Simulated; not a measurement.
# Scatterers in a linear Li chain

Which defect blocks the current most, and in which spin?

Method: DFT LDA, plane waves, PAW; relaxation of a chain's period, in the first sound run; inputs show where later runs differ.

## (1) The structure

The cell holds 1 atom: 1 Li. Its edges and angles: a = 7.500 Å, b = 7.500 Å, c = 2.381 Å, α = 90.0°, β = 90.0°, γ = 90.0°. Vacuum lies along a and b. The structure's axis is c.

## (2) The relaxed wire

Band widths follow the bond lengths, so the chain is relaxed first. The atoms and the third cell vector are free; the box across stays fixed as vacuum. Moments are seeded so that a magnetic state can form if it lies lower. A Fermi-Dirac smearing is set since the result may be a metal. The pressure printed is a third of the stress's trace over the whole box, vacuum included; only the stress along the axis is relaxed.

input.yaml reads:

```yaml
crystal:
  lattice:
    - [7.5, 0.0, 0.0]
    - [0.0, 7.5, 0.0]
    - [0.0, 0.0, 2.3808]
  atoms:
    - { symbol: Li, position: [0.5, 0.5, 0.0], spin: 0.5 }
magnetization:
  spin_polarized: true
kpoints:
  mp_grid: { grid: [1, 1, 34] }
scf:
  occupations: { method: fermi_dirac, width: 0.05 }
hamiltonian:
  xc: lda
relax:
  cell: { fix: [a, b, alpha, beta, gamma] }
  max_steps: 60
```

Launch:

```sh
dft run input.yaml --threads 4 --pin off --max-ram 8192MiB --backend cpu --events-out ev --progress --plain --runs-dir out
```

Numbers of over 12 decimals in the logs are rounded to 6 here.

What it wrote:

```text
Engine: dft, x86_64-unknown-linux-gnu
Pseudopotentials: kind: paw
Pseudopotential: Li, paw, valence charge 3, recommended cutoff 420 eV (normal), Li.paw
Functional definition: SPW92
  exchange = slater_x
  correlation = pw_c
Crystal: 1 atoms, lattice volume = 133.920 Å³
Basis set: ecut = 420 eV, 2599 PW (Γ)
Bands: 6, of which v1, the nominal top of the filled ones, is band 2 counted from 1 (1 counted from 0)
Symmetry: 16 space group operations
Space group: P4/mmm (ITA 123), of the structure as read, at distance tolerance 5.1e-5 Å
Magnetic group: BNS 123.339 (UNI 999), of the structure as read, at distance tolerance 5.1e-5 Å
k-points: 18 of 34
Non-local potential: Li, projectors of the file, l = 0: 3, l = 1: 2, l = 2: 1
PAW form: soft (Blöchl's): semilocal exchange-correlation on the pseudo side does not see the compensation charge
PAW one-centre angular grid: Li, 110 points (default); XC on 64 Gauss nodes
Initial density: superposition of atomic densities (neutral atoms: chi_scale 0, normalization atom)
Starting moments: Σ|m| = 0.5 μB on 1 of 1 site
Initial wavefunctions: pseudopotential atomic-orbital guess
Functional: x = slater, c = lda
iter 1 solved again at ethr=1.60e-3 eV; its pass at ethr=3.10e-3 eV (dr2=4.80e-2 eV) is discarded
SCF iter   1: F=—  HF=-200.176585 eV  |F-HF|=—  |Δ(HF+E_count)|=         —  Δρ=1.95e-2 (↑1.95e-2 ↓1.83e-2)  dr2=4.85e-2  dr2_m=4.36e-1  M=0.094 μB ∫|m|=0.096 μB  β_m=0.30  ethr=1.60e-3  ⟨swp⟩=1.0  Hψ=2281  notcnv=0
preconditioner: auto → none  [insulator: Δε(μ)=0.118 eV  Ē_g=4.649 eV  σ=0.050 eV  W_gap=0.53  n_scr=8 (ndim 8)  ℏωp=3.2 eV  f_vac=0.288  D(μ)=0.52/eV (n_scr^D=0)  ε∞_Penn≈1.5]
SCF iter   2: F=—  HF=-200.269126 eV  |F-HF|=—  |Δ(HF+E_count)|=   9.25e-2  Δρ=1.38e-2 (↑1.38e-2 ↓1.30e-2)  dr2=1.97e-2  dr2_m=2.19e-1  M=0.077 μB ∫|m|=0.079 μB  β_m=0.30  ethr=1.60e-3  ⟨swp⟩=1.1  Hψ=220  notcnv=0
preconditioner: auto → LDOS  [metal: Δε(μ)=0.058 eV  Ē_g=4.617 eV  σ=0.050 eV  W_gap=0.28  n_scr=8 (ndim 8)  ℏωp=3.2 eV  f_vac=0.311  D(μ)=0.60/eV (n_scr^D=4)]
spin=Collinear: LDOS preconditioning applied to the charge; magnetization (m = ρ↑ − ρ↓) channel mixes plain (no charge-response kernel on spin).
SCF iter   3: F=—  HF=-200.315886 eV  |F-HF|=—  |Δ(HF+E_count)|=   4.68e-2  Δρ=9.53e-3 (↑9.53e-3 ↓9.39e-3)  dr2=1.35e-4  dr2_m=1.10e-1  M=0.058 μB ∫|m|=0.060 μB  β_m=0.30  ethr=6.56e-4  ⟨swp⟩=2.3  Hψ=330  notcnv=0
SCF iter   4: F=—  HF=-200.341707 eV  |F-HF|=—  |Δ(HF+E_count)|=   2.58e-2  Δρ=6.76e-3 (↑6.76e-3 ↓6.67e-3)  dr2=6.75e-5  dr2_m=5.54e-2  M=0.046 μB ∫|m|=0.048 μB  β_m=0.30  ethr=4.49e-6  ⟨swp⟩=2.0  Hψ=285  notcnv=0
SCF iter   5: F=—  HF=-200.355120 eV  |F-HF|=—  |Δ(HF+E_count)|=   1.34e-2  Δρ=4.78e-3 (↑4.76e-3 ↓4.78e-3)  dr2=2.27e-6  dr2_m=2.79e-2  M=0.036 μB ∫|m|=0.038 μB  β_m=0.30  ethr=2.25e-6  ⟨swp⟩=2.0  Hψ=275  notcnv=0
SCF iter   6: F=—  HF=-200.362109 eV  |F-HF|=—  |Δ(HF+E_count)|=   6.99e-3  Δρ=3.40e-3 (↑3.38e-3 ↓3.40e-3)  dr2=8.67e-7  dr2_m=1.41e-2  M=0.028 μB ∫|m|=0.030 μB  β_m=0.30  ethr=7.55e-8  ⟨swp⟩=2.0  Hψ=274  notcnv=0
SCF iter   7: F=—  HF=-200.365799 eV  |F-HF|=—  |Δ(HF+E_count)|=   3.69e-3  Δρ=2.42e-3 (↑2.42e-3 ↓2.41e-3)  dr2=2.68e-8  dr2_m=7.16e-3  M=0.022 μB ∫|m|=0.024 μB  β_m=0.30  ethr=3.33e-9  ⟨swp⟩=2.4  Hψ=669  notcnv=0
Mixer restart at iter 7: flushing history
spin-set hold released at iteration 7 (site moments contracting): the magnetisation degrees of freedom join the quasi-Newton model from the next iteration; the mixer history was flushed
SCF iter   8: F=—  HF=-200.367767 eV  |F-HF|=—  |Δ(HF+E_count)|=   1.97e-3  Δρ=1.72e-3 (↑1.72e-3 ↓1.72e-3)  dr2=1.92e-8  dr2_m=3.64e-3  M=0.018 μB ∫|m|=0.019 μB  β_m=0.65  ethr=8.94e-10  ⟨swp⟩=4.6  Hψ=522  notcnv=0
SCF iter   9: F=—  HF=-200.370123 eV  |F-HF|=—  |Δ(HF+E_count)|=   2.36e-3  Δρ=7.32e-5 (↑7.32e-5 ↓7.18e-5)  dr2=1.62e-8  dr2_m=6.45e-6  M=0.004 μB ∫|m|=0.004 μB  β_m=0.82  ethr=6.40e-10  ⟨swp⟩=5.1  Hψ=552  notcnv=0
SCF iter  10: F=—  HF=-200.370160 eV  |F-HF|=—  |Δ(HF+E_count)|=   3.65e-5  Δρ=3.41e-5 (↑3.41e-5 ↓3.33e-5)  dr2=3.90e-9  dr2_m=1.40e-6  M=0.002 μB ∫|m|=0.002 μB  β_m=0.91  ethr=5.40e-10  ⟨swp⟩=4.5  Hψ=510  notcnv=0
SCF iter  11: F=—  HF=-200.370170 eV  |F-HF|=—  |Δ(HF+E_count)|=   1.02e-5  Δρ=4.02e-6 (↑4.02e-6 ↓3.95e-6)  dr2=4.03e-11  dr2_m=1.95e-8  M=0.000 μB ∫|m|=0.000 μB  β_m=0.96  ethr=1.30e-10  ⟨swp⟩=4.3  Hψ=502  notcnv=0
SCF iter  12: F=-200.370170 eV  HF=-200.370170 eV  |F-HF|=5.97e-13  |Δ(HF+E_count)|=   1.34e-7  Δρ=2.88e-8 (↑1.29e-8 ↓2.88e-8)  dr2=2.73e-12  dr2_m=3.59e-13  M=0.000 μB ∫|m|=0.000 μB  ethr=1.34e-12  ⟨swp⟩=3.2  Hψ=444  notcnv=0
WARN: the starting moments were not kept: the SCF closed with an absolute magnetisation of 8.4e-7 μB, where they sum to 0.5 μB in size (1 site). That is at most 0.1 of that sum. Measured as dr2_m measures the in/out step, that magnetisation stands 1.0e-13 eV from none, at or under the dr2_threshold of 1.0e-7 eV: it is no larger than a step whose dr2_m would equal this threshold. The system may hold no moment; this SC [...]
SCF 1 converged in 12 iterations: F = -200.370170 eV  dr2 = 2.73e-12
  greatest PAW one-centre occupation: 1.000 electrons in one spin orbital (limit 2), on the Li atom at site 0 (counted from 0), in its partial waves of l = 0
relax step   1: F+E_penalty+E_count = -200.37017022 eV  Δ(F+E_penalty+E_count) = +0.000e0 eV  max|allowed force component| = 0.000e0 eV/Å  Δτ_max = 0.0000 Å  P = +0.572 GPa  Ω = 133.920 Å³  fix = [a, b, alpha, beta, gamma]  reactions: a -0.374, b -0.374 GPa  (12 SCF iters, dr2 threshold 1.00e-7 eV, accepted)
Crystal: 1 atoms, lattice volume = 140.449 Å³
Basis set: ecut = 420 eV, 2745 PW (Γ)
Initial density: handed on by an earlier stage of this run
Starting moments: Σ|m| = 0.5 μB on 1 of 1 site; this step starts from the density that it was given
Initial wavefunctions: those handed on with the density
iter 1 solved again at ethr=1.67e-5 eV; its pass at ethr=3.10e-3 eV (dr2=5.00e-4 eV) is discarded
SCF iter   1: F=—  HF=-200.454614 eV  |F-HF|=—  |Δ(HF+E_count)|=         —  Δρ=8.32e-4 (↑8.32e-4 ↓8.09e-4)  dr2=5.00e-4  dr2_m=8.35e-4  M=-0.004 μB ∫|m|=0.004 μB  β_m=0.30  ethr=1.67e-5  ⟨swp⟩=1.0  Hψ=2261  notcnv=0
preconditioner: auto → none  [insulator: Δε(μ)=0.200 eV  Ē_g=4.398 eV  σ=0.050 eV  W_gap=0.76  n_scr=8 (ndim 8)  ℏωp=3.1 eV  f_vac=0.339  D(μ)=0.44/eV (n_scr^D=0)  ε∞_Penn≈1.5]
SCF iter   2: F=—  HF=-200.455153 eV  |F-HF|=—  |Δ(HF+E_count)|=   5.39e-4  Δρ=5.86e-4 (↑5.86e-4 ↓5.65e-4)  dr2=1.91e-4  dr2_m=4.14e-4  M=-0.003 μB ∫|m|=0.004 μB  β_m=0.61  ethr=1.67e-5  ⟨swp⟩=1.0  Hψ=216  notcnv=0
[...]
iter 6 did not close the SCF: its close was put off for a magnetic moment that had not settled (scf_convergence_deferred on its scf_iter line)
SCF iter   6: F=-200.515516 eV  HF=-200.515516 eV  |F-HF|=1.78e-9  |Δ(HF+E_count)|=   1.73e-7  Δρ=5.29e-7 (↑5.28e-7 ↓5.29e-7)  dr2=8.86e-12  dr2_m=3.73e-10  M=-0.000 μB ∫|m|=0.000 μB  β_m=0.93  ethr=8.02e-12  ⟨swp⟩=1.0  Hψ=618  notcnv=0
SCF iter   7: F=-200.515516 eV  HF=-200.515516 eV  |F-HF|=1.25e-12  |Δ(HF+E_count)|=   3.07e-9  Δρ=1.63e-8 (↑1.63e-8 ↓1.23e-8)  dr2=1.34e-13  dr2_m=2.64e-13  M=0.000 μB ∫|m|=0.000 μB  ethr=1.00e-12  ⟨swp⟩=1.0  Hψ=599  notcnv=0
the starting moments were not kept: the SCF closed with an absolute magnetisation of 9.5e-7 μB, where they sum to 0.5 μB in size (1 site). That is at most 0.1 of that sum. Measured as dr2_m measures the in/out step, that magnetisation stands 8.9e-14 eV from none, at or under the dr2_threshold of 1.0e-7 eV: it is no larger than a step whose dr2_m would equal this threshold.
SCF 3 converged in 7 iterations: F = -200.515516 eV  dr2 = 1.34e-13
relax step   3: F+E_penalty+E_count = -200.51551595 eV  Δ(F+E_penalty+E_count) = -5.979e-2 eV  max|allowed force component| = 0.000e0 eV/Å  Δτ_max = 0.0000 Å  P = +0.158 GPa  Ω = 146.977 Å³  energy of the carried Pulay correction = -4.475e-5 eV  fix = [a, b, alpha, beta, gamma]  reactions: a -0.361, b -0.361 GPa  (7 SCF iters, dr2 threshold 1.00e-7 eV, accepted)
[...]
relax step   4: F+E_penalty+E_count = -200.55464991 eV  Δ(F+E_penalty+E_count) = -3.913e-2 eV  max|allowed force component| = 0.000e0 eV/Å  Δτ_max = 0.0000 Å  P = +0.010 GPa  Ω = 153.506 Å³  energy of the carried Pulay correction = -6.456e-5 eV  fix = [a, b, alpha, beta, gamma]  reactions: a -0.356, b -0.356 GPa  (7 SCF iters, dr2 threshold 1.00e-7 eV, accepted)
[...]
relax step   5: F+E_penalty+E_count = -200.57758201 eV  Δ(F+E_penalty+E_count) = -2.293e-2 eV  max|allowed force component| = 0.000e0 eV/Å  Δτ_max = 0.0000 Å  P = -0.111 GPa  Ω = 160.202 Å³  energy of the carried Pulay correction = -8.337e-5 eV  fix = [a, b, alpha, beta, gamma]  reactions: a -0.351, b -0.351 GPa  (7 SCF iters, dr2 threshold 1.00e-7 eV, accepted)
[...]
relax step   6: F+E_penalty+E_count = -200.58647756 eV  Δ(F+E_penalty+E_count) = -8.896e-3 eV  max|allowed force component| = 0.000e0 eV/Å  Δτ_max = 0.0000 Å  P = -0.209 GPa  Ω = 166.898 Å³  energy of the carried Pulay correction = -1.008e-4 eV  fix = [a, b, alpha, beta, gamma]  reactions: a -0.348, b -0.348 GPa  (7 SCF iters, dr2 threshold 1.00e-7 eV, accepted)
[...]
relax step   7: F+E_penalty+E_count = -200.58681417 eV  Δ(F+E_penalty+E_count) = -3.366e-4 eV  max|allowed force component| = 0.000e0 eV/Å  Δτ_max = 0.0000 Å  P = -0.227 GPa  Ω = 168.237 Å³  energy of the carried Pulay correction = -1.041e-4 eV  fix = [a, b, alpha, beta, gamma]  reactions: a -0.347, b -0.347 GPa  (7 SCF iters, dr2 threshold 1.14e-8 eV, accepted)
Initial wavefunctions: pseudopotential atomic-orbital guess (no wavefunctions were taken with the density)
iter 1 solved again at ethr=1.27e-7 eV; its pass at ethr=3.10e-3 eV (dr2=3.81e-6 eV) is discarded
SCF iter   1: F=—  HF=-200.587551 eV  |F-HF|=—  |Δ(HF+E_count)|=         —  Δρ=1.27e-4 (↑1.27e-4 ↓1.27e-4)  dr2=3.23e-6  dr2_m=6.36e-15  M=0.000 μB ∫|m|=0.000 μB  β_m=0.30  ethr=1.27e-7  ⟨swp⟩=2.7  Hψ=2430  notcnv=0
preconditioner: auto → none  [insulator: Δε(μ)=0.170 eV  Ē_g=3.864 eV  σ=0.050 eV  W_gap=0.69  n_scr=8 (ndim 8)  ℏωp=2.9 eV  f_vac=0.269  D(μ)=0.65/eV (n_scr^D=0)  ε∞_Penn≈1.5]
SCF iter   2: F=—  HF=-200.587690 eV  |F-HF|=—  |Δ(HF+E_count)|=   1.40e-4  Δρ=8.90e-5 (↑8.90e-5 ↓8.90e-5)  dr2=1.57e-6  dr2_m=3.49e-15  M=0.000 μB ∫|m|=0.000 μB  β_m=0.63  ethr=1.08e-7  ⟨swp⟩=1.0  Hψ=216  notcnv=0
SCF iter   3: F=—  HF=-200.587823 eV  |F-HF|=—  |Δ(HF+E_count)|=   1.32e-4  Δρ=2.71e-6 (↑2.71e-6 ↓2.71e-6)  dr2=2.11e-9  dr2_m=3.15e-16  M=0.000 μB ∫|m|=0.000 μB  β_m=0.65  ethr=5.24e-8  ⟨swp⟩=1.2  Hψ=224  notcnv=0
SCF iter   4: F=—  HF=-200.587822 eV  |F-HF|=—  |Δ(HF+E_count)|=   5.46e-7  Δρ=2.78e-7 (↑2.78e-7 ↓2.78e-7)  dr2=6.40e-11  dr2_m=4.61e-16  M=0.000 μB ∫|m|=0.000 μB  β_m=0.73  ethr=7.05e-11  ⟨swp⟩=2.2  Hψ=264  notcnv=0
SCF iter   5: F=-200.587822 eV  HF=-200.587822 eV  |F-HF|=7.84e-12  |Δ(HF+E_count)|=  9.91e-10  Δρ=2.32e-8 (↑2.32e-8 ↓2.32e-8)  dr2=3.79e-13  dr2_m=1.16e-16  M=0.000 μB ∫|m|=0.000 μB  ethr=1.00e-12  ⟨swp⟩=4.0  Hψ=496  notcnv=0
the starting moments were not kept: the SCF closed with an absolute magnetisation of 3.5e-8 μB, where they sum to 0.5 μB in size (1 site). That is at most 0.1 of that sum. Measured as dr2_m measures the in/out step, that magnetisation stands 1.0e-16 eV from none, at or under the dr2_threshold of 1.0e-11 eV: it is no larger than a step whose dr2_m would equal this threshold.
SCF 8 converged in 5 iterations: F = -200.587822 eV  dr2 = 3.79e-13
relax step   8: F+E_penalty+E_count = -200.58782213 eV  Δ(F+E_penalty+E_count) = -1.008e-3 eV  max|allowed force component| = 0.000e0 eV/Å  Δτ_max = 0.0000 Å  P = -0.218 GPa  Ω = 168.237 Å³  fix = [a, b, alpha, beta, gamma]  reactions: a -0.346, b -0.346 GPa  stress off target by 3.68e-2 GPa on what of the cell is left free  SCF on the basis re-selected at this cell (its energy is not comparable with the rows above)  (5 SCF iters)
basis re-selected at this cell: Δ(F+E_penalty+E_count) = -1.008e-3 eV, ΔP = +0.008 GPa vs the last step (what re-selecting the basis moved, of the pressure what is left beyond the Pulay correction that the steps carried, after the strain that the cell walked since its last selection, with what the two solves' SCF thresholds leave and, on support functions, any second-order correction that the steps lacked; it is no measure of the basis error at this ecutwfc). The dense FFT grid was sized anew with the basis: this SCF ran on 54×54×20 points, the steps before it on 54×54×16, so part of this shift can come from that change (see relax.cell in the input reference). [rest of the remark cut]
SCF converged after 5 iterations
Magnetization: 0.0000 μB (1.5000 up, 1.5000 down)
Absolute magnetization: 0.0000 μB (∫|ρ↑−ρ↓|, with the PAW one-centre terms)
Spin contamination: 0.0000 ħ² per cell (⟨S²⟩ above its minimum at these occupations)
Per-site moments (μB) at R_I (Å): [(1.3445468315598755e-8, 1.233738)]
Free energy (F): -200.587822 eV
Harris-Foulkes:  -200.587822 eV  (|F-HF|=7.84e-12)
Internal energy: -200.582258 eV  (E = F + TS)
E sigma→0 (E₀):  -200.585040 eV
Entropy (-TS):   -0.005565 eV (-5.565 meV/atom)
Fermi energy:    -2.856982 eV
--- Per-component energies (eV) ---
  E_band       = -103.426169
  E_kinetic    = 19.386636
  E_local      = -208.673740  (includes V_loc(G=0)·N_el)
  E_nonlocal   = -33.147179
  E_hartree    = 70.434521
  E_xc         = -8.208870
  E_vxc        = -10.696192  (∫ρ·V_xc dr)
  E_paw        = -18.399414  (= ΣΔE_a)
  E_vpaw       = -11.164748  (= ΣTr[D̂ρ^β])
  E_aug_tail   = 0.000011  (compensation charges beyond the density's cutoff)
  E_ewald      = -21.974223
  E_smearing   = -0.005565  (= −TS)
  E_closure    = 0.000000  (closes the sum)
  Σ components = -200.587822   (vs F -200.587822, Δ=0.00e0)
--- Forces (eV/Å), atoms counted from 1 ---
  atom   1  Li     0.00000000     0.00000000     0.00000000
  max |Σ_I F_I| component: 1.10e-29 eV/Å
--- Stress (GPa, compression-positive) ---
       -0.345885       0.000000       0.000000
        0.000000      -0.345885       0.000000
        0.000000       0.000000       0.036792
  P = ⅓ Tr σ = -0.2183 GPa (-2.183 kbar)
--- Relaxed structure (7 steps of the walk, 7 accepted, 1 SCFs on fresh bases) ---
  F+E_penalty+E_count = -200.58782213 eV   max|allowed force component| = 0.000e0 eV/Å   (the final SCF, on the basis selected at the relaxed cell)
  cell:  # Å, volume = 168.2370 Å³
    - [7.5, 0.0, 0.0]
    - [0.0, 7.5, 0.0]
    - [0.0, 0.0, 2.990880]
  atoms:
    - { symbol: Li, position: [0.5, 0.5, 0.0] }
```

The job ended after 12 s (4 threads of Intel Xeon Platinum 8259CL at 2.50GHz (Skylake/Cascade Lake), shared host; peak memory 0.42 GiB).

Relaxation path:

```tsv
step	energy less that of the first step (eV)	largest force component (eV/Å)	pressure (GPa)	volume (Å³)
1	0.0000	0.0000	0.57	133.92
2	-0.0856	0.0000	0.34	140.45
3	-0.1453	0.0000	0.16	146.98
4	-0.1845	0.0000	0.01	153.51
5	-0.2074	0.0000	-0.11	160.20
6	-0.2163	0.0000	-0.21	166.90
7	-0.2166	0.0000	-0.23	168.24
8*	-0.2177	0.0000	-0.22	168.24
```

Relaxation steps marked * repeat the geometry before them on a plane-wave basis chosen anew for their cell, so energy and pressure can jump there.

```tsv
cell as run	before	after	change
c (Å)	2.381	2.991	+25.6 %
```

The relaxed structure:

```xyz
1
Lattice="7.5000 0.0000 0.0000 0.0000 7.5000 0.0000 0.0000 0.0000 2.9909" Properties=species:S:1:pos:R:3
Li    3.7500    3.7500    0.0000
```

Numbers from this step:

```
energy at zero smearing    : -200.5850 eV
cell length along the wire : 2.991 Å
```

The cell's length comes to 2.991 Å with no moment. That is +26 % against the start, more than a small adjustment.

The cell grew by 25.6 % in its periodic edges.

(Continued in part 2 of 4.)

[Logs are printed without paths, hosts, clocks, repeated set-up lines and the standing remarks that a program may print on its own settings, such as how far it seeks lower states.]

[Hosts, paths, dates, database ids (printed as entryN), source tags and the programs' standing remarks are cut or masked in the printed files.]
